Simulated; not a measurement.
# Transmission past a defect: (2,2) C nanotube, divacancy of C and C, part 2 of 5

Aim: how much does this defect scatter, and at which energies?

DFT PBE, plane waves, PAW; relaxation of a wire's period (the session's first sound run).

So far. Step 2 (Relaxing the period): The cell's length comes to 2.582 Å with spin left out.

**3. Bands of the perfect wire, box 9.5 × 9.5 Å**

This step: DFT PBE, plane waves, PAW; channels and complex bands of a perfect wire.

At the relaxed period the Bloch states of the perfect wire are found at each energy: those that move forward count the open channels, and those that decay describe how a disturbance dies away inside the wire itself. An energy step of 0.05 eV is too coarse for the program's thermal average, and saves time.

input.yaml

```yaml
crystal:
  lattice:
    - [9.512, 0.0, 0.0]
    - [0.0, 9.512, 0.0]
    - [0.0, 0.0, 2.5823564504]
  atoms:
    - { symbol: C, position: [0.623207161, 0.582076958, 0.0] }
    - { symbol: C, position: [0.634051142, 0.436873265, 0.0] }
    - { symbol: C, position: [0.417923042, 0.623207161, 0.5] }
    - { symbol: C, position: [0.563126735, 0.634051142, 0.5] }
    - { symbol: C, position: [0.436873265, 0.365948858, 0.5] }
    - { symbol: C, position: [0.582076958, 0.376792839, 0.5] }
    - { symbol: C, position: [0.365948858, 0.563126735, 0.0] }
    - { symbol: C, position: [0.376792839, 0.417923042, 0.0] }
kpoints:
  mp_grid: { grid: [1, 1, 31] }
scf:
  occupations: { method: fermi_dirac, width: 0.05 }
hamiltonian:
  xc: pbe
output:
  transmission:
    e_range: [-1.5, 1.5]
    de: 0.05
    kmesh: [1, 1]
    reduced_basis: true
    leads: [[0, 0]]
basis:
  ecutwfc: "340 eV"
```

Run with:

```bash
dft run input.yaml --threads 8 --pin off --max-ram 16384MiB --backend cpu --events-out ev --progress --plain --runs-dir out
```

Numbers of over 12 decimals in the logs are rounded to 6 here.

Output:

```text
Warning: basis.ecutwfc = 340 eV is below the records' recommended 420 eV, and the density's cutoff is lower with it unless basis.ecutrho_ratio is high enough to keep the records' density cutoff: compare with a run at a higher cutoff
[...]
Crystal: 8 atoms, lattice volume = 233.647 Å³
Basis set: ecut = 340 eV, 3311 PW (Γ)
Bands: 24, of which v1, the nominal top of the filled ones, is band 16 counted from 1 (15 counted from 0)
Symmetry: 8 space group operations
[...]
k-points: 16 of 31
[...]
SCF iter   1: F=—  HF=-1998.673002 eV  |F-HF|=—  |Δ(HF+E_count)|=         —  Δρ=8.38e-3  dr2=8.84e-2  ethr=1.77e-3  ⟨swp⟩=8.2  Hψ=2448  notcnv=0  defer=2
[...]
SCF iter   7: F=-1998.671605 eV  HF=-1998.671605 eV  |F-HF|=2.05e-9  |Δ(HF+E_count)|=   6.22e-8  Δρ=9.57e-7  dr2=2.79e-9  ethr=2.20e-10  ⟨swp⟩=2.7  Hψ=1269  notcnv=0
SCF 1 converged in 7 iterations: F = -1998.671605 eV  dr2 = 2.79e-9
[...]
transmission: 4 of 4 steps passed
SCF converged after 7 iterations
Free energy (F): -1998.671605 eV
[...]
Internal energy: -1998.645069 eV  (E = F + TS)
E sigma→0 (E₀):  -1998.658337 eV
Entropy (-TS):   -0.026535 eV (-3.317 meV/atom)
Fermi energy:    -0.936563 eV
[...]
--- Band table (eV; the first three rows and the last of 16) ---
  k-point 0: bands = [... 12 lower, -4.7336, -4.5570, -3.5478, -1.2286, -0.2153, 0.8679, 2.1658, 2.1658, ... 4 higher]
  k-point 1: bands = [... 12 lower, -4.7202, -4.5816, -3.6202, -1.1948, -0.2020, 0.8786, 2.1693, 2.1693, ... 4 higher]
  k-point 2: bands = [... 12 lower, -4.6808, -4.6550, -3.8308, -1.1104, -0.1640, 0.9084, 2.1672, 2.1672, ... 4 higher]
  k-point 15: bands = [... 12 lower, -5.1087, -4.6333, -2.7688, -2.7688, -0.9268, -0.9268, 1.6159, 1.6875, ... 4 higher]
--- Transmission ---
  basis      : 641 plane waves across, 4 finite elements along
  points     : 1, standing for a mesh of 1 x 1
  energies   : 61 from -1.500000 to 1.500000 eV about the Fermi level, 0.050000 eV apart; the leads are filled to 0.000000 eV, and channels, transmission and decay are at 0.000000 eV
  crystal 0  : C8, at the sites [0, 0], period 2.5824 Å: whole cells are its period
    offset         : up to 0.0000 Å between an atom of the period and one for which it stands
    channels       : 2.000000e0 a spin
    conductance    : none, the energies end too early or step too widely for 300 K: set another output.transmission.e_range or a lower de, or, where they end at an eighth of basis.ecutwfc, a higher one
```

Run time: 49 s. Hardware: 8 threads of Arm Neoverse V2, shared host; peak memory 4.4 GiB.

In the SCF lines HF is the Harris–Foulkes energy and dr2 the Hartree energy of the density residual, in eV; the loop may stop once dr2 is under the threshold and the program's other checks hold. Hψ counts applications of the Hamiltonian.

Numbers from this step:

* energy at zero smearing: -1998.6583 eV
* channels at the energy nearest the Fermi level, one spin: 2
* band gap: 0 eV

Open channels of the lead, one spin against energy, zero at the Fermi level:

| energy (eV) | open channels of the lead, one spin |
| --- | --- |
| -1.50 | 1 |
| -1.40 | 1 |
| -1.30 | 1 |
| -1.20 | 1 |
| -1.10 | 1 |
| -1.00 | 1 |
| -0.90 | 1 |
| -0.80 | 1 |
| -0.65 | 1 |
| -0.55 | 1 |
| -0.45 | 1 |
| -0.35 | 1 |
| -0.25 | 2 |
| -0.15 | 2 |
| -0.05 | 2 |
| 0.00 | 2 |
| 0.05 | 2 |
| 0.15 | 2 |
| 0.25 | 2 |
| 0.35 | 2 |
| 0.45 | 2 |
| 0.55 | 2 |
| 0.65 | 2 |
| 0.80 | 3 |
| 0.90 | 3 |
| 1.00 | 3 |
| 1.10 | 3 |
| 1.20 | 3 |
| 1.30 | 3 |
| 1.40 | 3 |
| 1.50 | 3 |

The slowest values at each energy, most degenerate partners merged, listed up to 1.5 1/Å. Table of Im kz of the slowest decaying states by energy, zero at the Fermi level:

| energy (eV) | decay 1 (Å⁻¹) | decay 2 (Å⁻¹) | decay 3 (Å⁻¹) | decay 4 (Å⁻¹) |
| --- | --- | --- | --- | --- |
| -1.50 | 0.184 | 0.285 | 0.306 | 0.411 |
| -1.35 | 0.207 | 0.296 | 0.300 | 0.413 |
| -1.20 | 0.220 | 0.220 | 0.283 | 0.314 |
| -1.05 | 0.225 | 0.269 | 0.327 | 0.417 |
| -0.90 | 0.224 | 0.251 | 0.338 | 0.418 |
| -0.75 | 0.217 | 0.227 | 0.349 | 0.419 |
| -0.60 | 0.196 | 0.203 | 0.359 | 0.419 |
| -0.45 | 0.147 | 0.183 | 0.368 | 0.419 |
| -0.30 | 0.154 | 0.376 | 0.419 | 0.672 |
| -0.15 | 0.109 | 0.383 | 0.419 | 0.624 |
| 0.00 | 0.0658 | 0.390 | 0.418 | 0.570 |
| 0.15 | 0.162 | 0.396 | 0.416 | 0.509 |
| 0.30 | 0.214 | 0.401 | 0.415 | 0.439 |
| 0.45 | 0.253 | 0.352 | 0.406 | 0.413 |
| 0.60 | 0.233 | 0.286 | 0.410 | 0.410 |
| 0.75 | 0.314 | 0.407 | 0.413 | 0.692 |
| 0.90 | 0.339 | 0.404 | 0.415 | 0.692 |
| 1.05 | 0.363 | 0.400 | 0.415 | 0.682 |
| 1.20 | 0.385 | 0.395 | 0.411 | 0.626 |
| 1.35 | 0.391 | 0.400 | 0.406 | 0.568 |
| 1.50 | 0.368 | 0.385 | 0.426 | 0.515 |

At the computed energy nearest the Fermi level there are 2 channels a spin.

(Part 2 of 5 ends here.)

[Logs are printed without paths, hosts, clocks, repeated set-up lines and the standing remarks that a program may print on its own settings, such as how far it seeks lower states.]

[Hosts, paths, dates, database ids (printed as entryN), source tags and the programs' standing remarks are cut or masked in the printed files.]
